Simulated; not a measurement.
# Simulated STM of Pd(110)-(2x1)-P, hollow site

Wanted: filled- and empty-state images of Pd(110)-(2x1)-P, hollow site.

Method: plane-wave DFT, PBE-D3(BJ), built-in PAW, in the first sound run; inputs show where later runs differ.

This is a report of a sequence of runs, with most program output left out.

## (1) The starting structure

The cell holds 11 atoms: 10 Pd and 1 P. Its edges and angles: a = 3.890 Å, b = 5.501 Å, c = 23.288 Å, α = 90.0°, β = 90.0°, γ = 90.0°. Vacuum lies along c.

## (2) Relaxing the slab

The structure is relaxed first, because levels and dipoles at a surface follow the positions of the outer atoms.

Input file input.yaml:

```yaml
crystal:
  lattice:
    - [3.89, 0.0, 0.0]
    - [0.0, 5.5012907576, 0.0]
    - [0.0, 0.0, 23.2881366765]
  atoms:
    - { symbol: Pd, position: [0.0, 0.0, 0.364992705] }
    - { symbol: Pd, position: [0.0, 0.5, 0.364992705] }
    - { symbol: Pd, position: [0.5, 0.25, 0.424049499] }
    - { symbol: Pd, position: [0.5, 0.75, 0.424049499] }
    - { symbol: Pd, position: [0.0, 0.0, 0.4831062929] }
    - { symbol: Pd, position: [0.0, 0.5, 0.4831062929] }
    - { symbol: Pd, position: [0.5, 0.25, 0.5421630869] }
    - { symbol: Pd, position: [0.5, 0.75, 0.5421630869] }
    - { symbol: Pd, position: [0.0, 0.0, 0.6012198808] }
    - { symbol: Pd, position: [0.0, 0.5, 0.6012198808] }
    - { symbol: P, position: [0.5, 0.25, 0.635007295] }
kpoints:
  mp_grid: { grid: [7, 5, 1] }
hamiltonian:
  xc: pbe
  dispersion: d3bj
scf:
  occupations: { method: fermi_dirac, width: 0.1 }
  convergence: { dr2_threshold: 1.0e-08 }
efield:
  axis: 3
  dipole_correction: true
  ramp_position: 0.97
  ramp_width: 0.06
relax:
  f_tol: 0.015
  max_steps: 90
  constraints: [{ sites: [0, 1, 2, 3] }]
output:
  write_potential: true
  write_density: true
  volumetric_format: npy
```

Started as:

```sh
> dft run input.yaml --threads 4 --pin off --max-ram 6144MiB --backend cpu --events-out ev --progress --plain --runs-dir out
```

The job ended after 68 s (4 threads of Intel Xeon Platinum 8488C (Sapphire Rapids), shared host; peak memory 1.5 GiB).

Relaxation path:

```
step  energy less that of the first step (eV)  largest force component (eV/Å)
   1                                   0.0000                          1.4881
   2                                  -0.2505                          0.3729
   3                                  -0.2879                          0.0979
   4                                  -0.2883                          0.0121
```

Forces are held to the 4 operations that the run works with; a distortion that breaks them can't arise in this run.

The atoms that moved most (Å):

```
atom     dx      dy      dz  length
 Pd9  0.000   0.024   0.245   0.246
Pd10  0.000  -0.024   0.245   0.246
 Pd8  0.000   0.000   0.193   0.193
 Pd7  0.000   0.000  -0.068   0.068
 Pd6  0.000   0.024   0.032   0.040
 Pd5  0.000  -0.024   0.032   0.040
 P11  0.000   0.000  -0.028   0.028
```

The relaxed structure:

```cif
data_structure
_symmetry_space_group_name_H-M 'P 1'
_symmetry_Int_Tables_number 1
_cell_length_a 3.8900
_cell_length_b 5.5013
_cell_length_c 23.2881
_cell_angle_alpha 90.000
_cell_angle_beta 90.000
_cell_angle_gamma 90.000
_cell_volume 498.37
loop_
_atom_site_label
_atom_site_type_symbol
_atom_site_fract_x
_atom_site_fract_y
_atom_site_fract_z
_atom_site_occupancy
Pd1 Pd 0.00000 0.00000 0.36499 1
Pd2 Pd 0.00000 0.50000 0.36499 1
Pd3 Pd 0.50000 0.25000 0.42405 1
Pd4 Pd 0.50000 0.75000 0.42405 1
Pd5 Pd 0.00000 0.99564 0.48450 1
Pd6 Pd 0.00000 0.50436 0.48450 1
Pd7 Pd 0.50000 0.25000 0.53923 1
Pd8 Pd 0.50000 0.75000 0.55044 1
Pd9 Pd 0.00000 0.00429 0.61173 1
Pd10 Pd 0.00000 0.49571 0.61173 1
P11 P 0.50000 0.25000 0.63382 1
```

This step gave:

```yaml
energy_at_zero_smearing: -70487.2294 eV
work_function_upper_face: 5.005 eV
work_function_lower_face: 4.708 eV
dipole_along_the_normal: -0.03511 e·Å
step_between_the_vacuum_levels: 0.2968 eV
```

The relaxation took 4 steps and lowered the energy by 0.29 eV; the largest force on the free atoms ends at 0.012 eV/Å.

The work function of the upper face is 5.01 eV.

## (3) Band densities for the images

This step: plane-wave DFT, PBE-D3(BJ), built-in PAW; Tersoff-Hamann images.

In the Tersoff-Hamann model the current follows the density of the states between the Fermi level and the bias, at the tip's place. That density is a faint tail, so the mesh is dense, empty bands are added and converged tightly, and narrow windows give the spectrum.

Input file input.yaml:

```yaml
crystal:
  lattice:
    - [3.89, 0.0, 0.0]
    - [0.0, 5.5012907576, 0.0]
    - [0.0, 0.0, 23.2881366765]
  atoms:
    - { symbol: Pd, position: [0.0, 0.0, 0.364992705] }
    - { symbol: Pd, position: [0.0, 0.5, 0.364992705] }
    - { symbol: Pd, position: [0.5, 0.25, 0.424049499] }
    - { symbol: Pd, position: [0.5, 0.75, 0.424049499] }
    - { symbol: Pd, position: [0.0, -0.0043643429, 0.4844950283] }
    - { symbol: Pd, position: [0.0, 0.5043643429, 0.4844950283] }
    - { symbol: Pd, position: [0.5, 0.25, 0.539228206] }
    - { symbol: Pd, position: [0.5, 0.75, 0.5504368856] }
    - { symbol: Pd, position: [0.0, 0.0042920377, 0.6117303005] }
    - { symbol: Pd, position: [0.0, 0.4957079623, 0.6117303005] }
    - { symbol: P, position: [0.5, 0.25, 0.6338184268] }
kpoints:
  mp_grid: { grid: [16, 12, 1] }
hamiltonian:
  xc: pbe
  dispersion: d3bj
scf:
  occupations: { method: fermi_dirac, width: 0.05 }
  convergence: { dr2_threshold: 1.0e-09 }
  n_extra_bands: 23
efield:
  axis: 3
  dipole_correction: true
  ramp_position: 0.97
  ramp_width: 0.06
output:
  band_densities:
    - { e_range: [-0.2, 0] }
    - { e_range: [-0.7, 0] }
    - { e_range: [-1.5, 0] }
    - { e_range: [0, 0.2] }
    - { e_range: [0, 0.7] }
    - { e_range: [0, 1.5] }
    - { e_range: [-2.0, -1.8] }
    - { e_range: [-1.8, -1.6] }
    - { e_range: [-1.6, -1.4] }
    - { e_range: [-1.4, -1.2] }
    - { e_range: [-1.2, -1.0] }
    - { e_range: [-1.0, -0.8] }
    - { e_range: [-0.8, -0.6] }
    - { e_range: [-0.6, -0.4] }
    - { e_range: [-0.4, -0.2] }
    - { e_range: [0.2, 0.4] }
    - { e_range: [0.4, 0.6] }
    - { e_range: [0.6, 0.8] }
    - { e_range: [0.8, 1.0] }
    - { e_range: [1.0, 1.2] }
    - { e_range: [1.2, 1.4] }
    - { e_range: [1.4, 1.6] }
    - { e_range: [1.6, 1.8] }
    - { e_range: [1.8, 2.0] }
  band_residual_tolerance: 0.0001
  dos: { projected: true, e_range: [-5, 4] }
  write_potential: true
  write_density: true
  volumetric_format: npy
```

Run time: 2.2 min. Hardware: 4 threads; peak memory 3.9 GiB.

This step gave:

- energy at zero smearing: -70487.2029 eV
- work function, upper face: 5.015 eV
- work function, lower face: 4.731 eV
- dipole along the normal: -0.03364 e·Å
- decay constant at -0.2 V: 1.259 Å⁻¹
- decay constant at -0.7 V: 1.299 Å⁻¹
- decay constant at -1.5 V: 1.318 Å⁻¹
- decay constant at +0.2 V: 1.258 Å⁻¹
- decay constant at +0.7 V: 1.240 Å⁻¹
- decay constant at +1.5 V: 1.142 Å⁻¹
- step between the vacuum levels: 0.2845 eV

Tip height over the top atom over a1 and a2. Constant current at the density 2.118e-05 e/Å^3, sample bias +0.7 V.

Ten even steps from '0' (3.38 Å) to '9' (3.63 Å):
```
444444444333333333344444444
554444333222222222233344445
554444332211111111223344445
554443322110000001122334445
554443322100000000122334445
554443322110000001122334445
554444332211111111223344445
554444333222222222233344445
444444444333333333344444444
444444444455555555444444444
333444455566666666555444433
223334556677888877665543332
122234566788899888766543222
111234567889999998876543211
111234567889999998876543211
111234567889999998876543211
122234566788899888766543222
223334556677888877665543332
333444455566666666555444433
444444444455555555444444444
```
Columns: a1 from 0 to 0.963; rows upwards: a2 from 0 to 0.95.

Tip height over the top atom over a1 and a2. Constant current at the density 3.927e-06 e/Å^3, sample bias -0.2 V.

Values in Å, 12 rows by 16 columns, each cell a mean:
```
3.51 3.51 3.50 3.50 3.49 3.48 3.48 3.47 3.47 3.48 3.48 3.49 3.49 3.50 3.51 3.51
3.52 3.51 3.50 3.49 3.47 3.45 3.44 3.43 3.43 3.43 3.44 3.46 3.48 3.50 3.51 3.52
3.52 3.51 3.50 3.48 3.46 3.44 3.42 3.40 3.40 3.41 3.42 3.45 3.47 3.49 3.51 3.52
3.52 3.51 3.50 3.48 3.46 3.44 3.43 3.41 3.41 3.42 3.43 3.45 3.47 3.49 3.51 3.52
3.51 3.51 3.50 3.49 3.48 3.47 3.46 3.46 3.45 3.46 3.47 3.48 3.49 3.50 3.51 3.51
3.50 3.50 3.50 3.50 3.50 3.50 3.51 3.51 3.51 3.51 3.51 3.50 3.50 3.50 3.50 3.50
3.45 3.45 3.47 3.49 3.52 3.54 3.56 3.57 3.57 3.57 3.55 3.53 3.51 3.48 3.46 3.45
3.39 3.40 3.43 3.48 3.52 3.56 3.59 3.61 3.61 3.60 3.58 3.55 3.51 3.46 3.42 3.39
3.34 3.37 3.41 3.47 3.52 3.57 3.61 3.63 3.63 3.62 3.59 3.55 3.50 3.44 3.39 3.35
3.36 3.38 3.42 3.47 3.52 3.57 3.60 3.62 3.62 3.61 3.59 3.55 3.50 3.45 3.41 3.37
3.42 3.43 3.46 3.49 3.52 3.55 3.57 3.59 3.59 3.58 3.56 3.54 3.51 3.47 3.45 3.43
3.48 3.48 3.49 3.50 3.51 3.52 3.53 3.54 3.54 3.54 3.53 3.52 3.50 3.49 3.48 3.48
```
Columns: a1 from 0 to 0.963; rows upwards: a2 from 0 to 0.95.

Tip height over the top atom over a1 and a2. Constant current at the density 1.403e-05 e/Å^3, sample bias -0.7 V.

Ten even steps from '_' (3.21 Å) to '@' (3.65 Å):
```
************++++++====================++++++**********
******++++++======------::::::::------======++++++****
++++++++++====----::::............::::----====++++++++
++++++======----::....____________....::----======++++
++++++====----::::....____________....::::----====++++
++++++======----::....____________....::----======++++
++++++++++====----::::............::::----====++++++++
******++++++======------::::::::------======++++++****
************++++++====================++++++**********
####****************++++++++++++++++****************##
######################################################
##################%%%%%%%%%%%%%%%%%%%%################
############%%%%%%%%%%@@@@@@@@@@@@%%%%%%%%%%##########
##########%%%%%%%%@@@@@@@@@@@@@@@@@@@@%%%%%%%%########
##########%%%%%%@@@@@@@@@@@@@@@@@@@@@@@@%%%%%%########
##########%%%%%%%%@@@@@@@@@@@@@@@@@@@@%%%%%%%%########
############%%%%%%%%%%@@@@@@@@@@@@%%%%%%%%%%##########
##################%%%%%%%%%%%%%%%%%%%%################
######################################################
####****************++++++++++++++++****************##
```
Columns: a1 from 0 to 0.963; rows upwards: a2 from 0 to 0.95.

Tip height over the top atom over a1 and a2. Constant current at the density 3.136e-05 e/Å^3, sample bias -1.5 V.

Ten even steps from '0' (3.28 Å) to '9' (3.63 Å):
```
666665555444444444455556666
665555444332222223344455556
555544433221111112233444555
555444322110000001122344455
554443322110000001122334445
555444322110000001122344455
555544433221111112233444555
665555444332222223344455556
666665555444444444455556666
666666666555555555566666666
666666666777777777766666666
666677777788888888777777666
666677788889999998888777666
666677788999999999988777666
666677888999999999988877666
666677788999999999988777666
666677788889999998888777666
666677777788888888777777666
666666666777777777766666666
666666666555555555566666666
```
Columns: a1 from 0 to 0.963; rows upwards: a2 from 0 to 0.95.

Density over a1 and a2. Constant height 3.5 Å over the top atom, sample bias +0.7 V.

Ten even steps from '0' (1.64 × 1e-5 e/Å³) to '9' (3.03 × 1e-5 e/Å³):
```
333333322222222222222333333
333332222111111111122223333
333332221110000001112223333
333332211100000000111223333
333322211000000000011222333
333332211100000000111223333
333332221110000001112223333
333332222111111111122223333
333333322222222222222333333
333333333333333333333333333
222223334445555554443332222
112223344566777766544332221
111123345677888877654332111
000122346788999988764322100
000122356789999998765322100
000122346788999988764322100
111123345677888877654332111
112223344566777766544332221
222223334445555554443332222
333333333333333333333333333
```
Columns: a1 from 0 to 0.963; rows upwards: a2 from 0 to 0.95.

The local density of states 4 A over the top atom by energy, zero at the Fermi level; values in e/(Å³ eV):

```
energy (eV)  mean over the cell  over P (atom 11)  over Pd (atom 9)
      -1.90              3.0e-6            4.0e-6            2.9e-6
      -1.70              2.6e-6            4.1e-6            2.4e-6
      -1.50              3.4e-6            4.7e-6            3.3e-6
      -1.30              6.1e-6            7.2e-6            6.0e-6
      -1.10              5.4e-6            6.6e-6            5.7e-6
      -0.90              6.6e-6            9.6e-6            6.9e-6
      -0.70              5.6e-6            7.0e-6            6.3e-6
      -0.50              6.5e-6            9.7e-6            7.3e-6
      -0.30              4.1e-6            6.0e-6            4.4e-6
      -0.10              5.6e-6            7.0e-6            5.4e-6
       0.10              5.2e-6            5.5e-6            5.7e-6
       0.30              1.0e-5            8.1e-6            1.1e-5
       0.50              9.2e-6            1.1e-5            9.0e-6
       0.70              2.1e-5            3.8e-5            1.7e-5
       0.90              1.9e-5            4.1e-5            1.4e-5
       1.10              2.1e-5            4.4e-5            1.5e-5
       1.30              1.8e-5            2.5e-5            1.8e-5
       1.50              2.3e-5            2.8e-5            2.2e-5
       1.70              2.3e-5            2.9e-5            2.4e-5
       1.90              2.6e-5            2.9e-5            2.9e-5
```

States from 0 to 1.5 eV. The planar mean of the window's density by height over the top atom:

```
height over the top atom (Å)  planar mean of the window's density (e/Å³)
                        1.50                                     0.00701
                        1.75                                     0.00402
                        2.00                                     0.00228
                        2.25                                     0.00129
                        2.50                                      7.3e-4
                        2.75                                      4.1e-4
                        3.00                                      2.3e-4
                        3.25                                      1.3e-4
                        3.50                                      7.3e-5
                        3.75                                      4.1e-5
                        4.00                                      2.3e-5
                        4.25                                      1.3e-5
                        4.50                                      7.5e-6
                        4.75                                      4.2e-6
                        5.00                                      2.4e-6
                        5.25                                      1.4e-6
                        5.50                                      7.9e-7
                        5.75                                      4.5e-7
                        6.00                                      2.6e-7
                        6.25                                      1.5e-7
                        6.50                                      8.5e-8
                        6.75                                      4.9e-8
                        7.00                                      2.8e-8
```

Projected DOS per atom over height of the atomic layer and energy from the Fermi level. Layers: Pd2 Pd2 Pd2 Pd2 Pd2 P from below.

Ten even steps from '0' (0.01 states/eV) to '9' (3.34 states/eV), each cell a mean:
```
000000
000000
000000
000000
000001
000001
000002
000003
000002
444101
976421
755731
855661
844461
745471
656571
566561
674471
254441
256441
156622
013423
```
Columns: height of the atomic layer (Å) from 8.5 to 14.8 (not evenly spaced); rows upwards: energy from the Fermi level (eV) from -4.97 to 3.92.

Band density in the cb plane at fractional x = 0.500, with atoms of Pd and P within 0.2 Å of it.

Ten steps, logarithmic in the rise over the least value, from '0' (0.00 Å⁻³) to '9' (0.36 Å⁻³), each cell a mean:
```
00000001243210001222100000000000000000000000
00000013677520024664200000000000000000000000
00000014799630136875310000000000000000000000
00000025899741146886310000000000000000000000
00000014799630136875310000000000000000000000
00000013577520024654200000000000000000000000
00000001233210001222100000000000000000000000
00000001122100001110001110000000000000000000
00000002465310023320011221100000000000000000
00000014798620135641011232100000000000000000
00000014799631136741110133100000000000000000
00000014799631136741111133100000000000000000
00000013798620135641011232100000000000000000
00000002455310023320011221000000000000000000
00000001122100001110001110000000000000000000
```
Columns run along c (16.0 Å, from fractional 0.28 to 0.97 of the cell), rows up along b (5.5 Å). Atoms in or near the plane, at fractional coordinates: Pd at (0.42, 0.25), Pd at (0.42, 0.75), Pd at (0.54, 0.25), Pd at (0.55, 0.75), P at (0.63, 0.25).

Band density in the cb plane at fractional x = 0.500, with atoms of Pd and P within 0.2 Å of it.

Ten steps, logarithmic in the rise over the least value, from '0' (0.0 Å⁻³) to '9' (1.1 Å⁻³), each cell a mean:
```
00000011333210012333110000000000000000000000
00000114677530135775321000000000000000000000
00000136899741258997521000000000000000000000
00000136999851269998631000000000000000000000
00000136899741258987521000000000000000000000
00000114677530135775321000000000000000000000
00000011333210012332110000000000000000000000
00000001222100011111011110000000000000000000
00000013455420134431111221100000000000000000
00000014788731257762112232100000000000000000
00000025899741147852221133210000000000000000
00000025899741147862221133210000000000000000
00000014788631257762112232100000000000000000
00000012455420134431111221100000000000000000
00000001222100011111011110000000000000000000
```
Columns run along c (16.0 Å, from fractional 0.28 to 0.97 of the cell), rows up along b (5.5 Å). Atoms in or near the plane, at fractional coordinates: Pd at (0.42, 0.25), Pd at (0.42, 0.75), Pd at (0.54, 0.25), Pd at (0.55, 0.75), P at (0.63, 0.25).

Band density in the cb plane at fractional x = 0.500, with atoms of Pd and P within 0.2 Å of it.

Values in Å⁻³, 8 rows by 16 columns, each cell a mean:
```
0.0 0.0 0.1 0.3 0.1 0.1 0.4 0.1 0.0 0.0 0.0 0.0 0.0 0.0 0.0 0.0
0.0 0.0 0.3 1.5 0.4 0.4 1.9 0.4 0.0 0.0 0.0 0.0 0.0 0.0 0.0 0.0
0.0 0.0 0.2 1.2 0.3 0.3 1.5 0.3 0.0 0.0 0.0 0.0 0.0 0.0 0.0 0.0
0.0 0.0 0.0 0.1 0.0 0.0 0.1 0.0 0.0 0.0 0.0 0.0 0.0 0.0 0.0 0.0
0.0 0.0 0.1 0.3 0.1 0.1 0.2 0.0 0.0 0.0 0.0 0.0 0.0 0.0 0.0 0.0
0.0 0.0 0.3 1.6 0.5 0.3 0.8 0.1 0.1 0.1 0.0 0.0 0.0 0.0 0.0 0.0
0.0 0.0 0.2 1.2 0.3 0.3 0.7 0.1 0.1 0.1 0.0 0.0 0.0 0.0 0.0 0.0
0.0 0.0 0.0 0.1 0.0 0.0 0.1 0.0 0.0 0.0 0.0 0.0 0.0 0.0 0.0 0.0
```
Columns run along c (16.0 Å, from fractional 0.28 to 0.97 of the cell), rows up along b (5.5 Å). Atoms in or near the plane, at fractional coordinates: Pd at (0.42, 0.25), Pd at (0.42, 0.75), Pd at (0.54, 0.25), Pd at (0.55, 0.75), P at (0.63, 0.25).

By hand: a state at energy E under a flat barrier decays with κ = 0.512 √(barrier in eV) Å⁻¹. For the window at +0.2 V the mean barrier is 5.02 − (+0.10) = 4.92 eV, so κ = 1.14 Å⁻¹ for states at the zone centre; the fit gives 1.26 Å⁻¹. It is larger, as for states with momentum along the surface, which decay faster.

Over the biases and setpoints the corrugation runs from 0.19 to 0.47 Å.

## (4) Another functional: hamiltonian.xc = "lda"

This step: plane-wave DFT, LDA, built-in PAW; Tersoff-Hamann images, but for the change named below.

The geometry is kept and the functional is LDA; other changes against the main runs: but for the change named below files and no dispersion term, which doesn't act on the electrons.

input.yaml, the sections that differ from step 3:

```yaml
hamiltonian:
  xc: lda
output:
  band_densities: [{ e_range: [-0.7, 0] }, { e_range: [0, 0.7] }]
  write_potential: true
  write_density: true
  volumetric_format: npy
# crystal, kpoints, scf, efield: as in step 3
```

The job ended after 2.2 min (4 threads; peak memory 3.9 GiB).

Numbers from this step:

* energy at zero smearing: -69168.2208 eV
* work function, upper face: 5.334 eV
* work function, lower face: 5.135 eV
* dipole along the normal: -0.02353 e·Å
* decay constant at -0.7 V: 1.339 Å⁻¹
* decay constant at +0.7 V: 1.286 Å⁻¹
* step between the vacuum levels: 0.1989 eV

Tip height over the top atom over a1 and a2. Constant current at the density 1.241e-05 e/Å^3, sample bias -0.7 V.

Ten even steps from '0' (3.22 Å) to '9' (3.65 Å):
```
666666555444444444455566666
666655544333222233344555666
555554433221111112233445555
555544332110000001123344555
555444322110000001122344455
555544332110000001123344555
555554433221111112233445555
666655544333222233344555666
666666555444444444455566666
777766666655555555666666777
777777777777777777777777777
777777778888888888887777777
777778888889999998888887777
777788889999999999998888777
777788889999999999998888777
777788889999999999998888777
777778888889999998888887777
777777778888888888887777777
777777777777777777777777777
777766666655555555666666777
```
Columns: a1 from 0 to 0.963; rows upwards: a2 from 0 to 0.95.

Tip height over the top atom over a1 and a2. Constant current at the density 1.833e-05 e/Å^3, sample bias +0.7 V.

Ten even steps from '0' (3.38 Å) to '9' (3.63 Å):
```
554444443333333333334444445
555444333222222222233344455
555444332211111111223344455
555443322110000001122334455
555443322100000000122334455
555443322110000001122334455
555444332211111111223344455
555444333222222222233344455
554444443333333333334444445
444444444445555554444444444
333444455566666666555444433
333344556677788777665544333
222334566788899888766543322
111234567889999998876543211
111234567889999998876543211
111234567889999998876543211
222334566788899888766543322
333344556677788777665544333
333444455566666666555444433
444444444445555554444444444
```
Columns: a1 from 0 to 0.963; rows upwards: a2 from 0 to 0.95.

The work function comes to 5.33 eV, +0.32 eV from the first level.

(Continued in part 2 of 2.)

[Logs are printed without paths, hosts, clocks, repeated set-up lines and the standing remarks that a program may print on its own settings, such as how far it seeks lower states.]

[Hosts, paths, dates, database ids (printed as entryN), source tags and the programs' standing remarks are cut or masked in the printed files.]
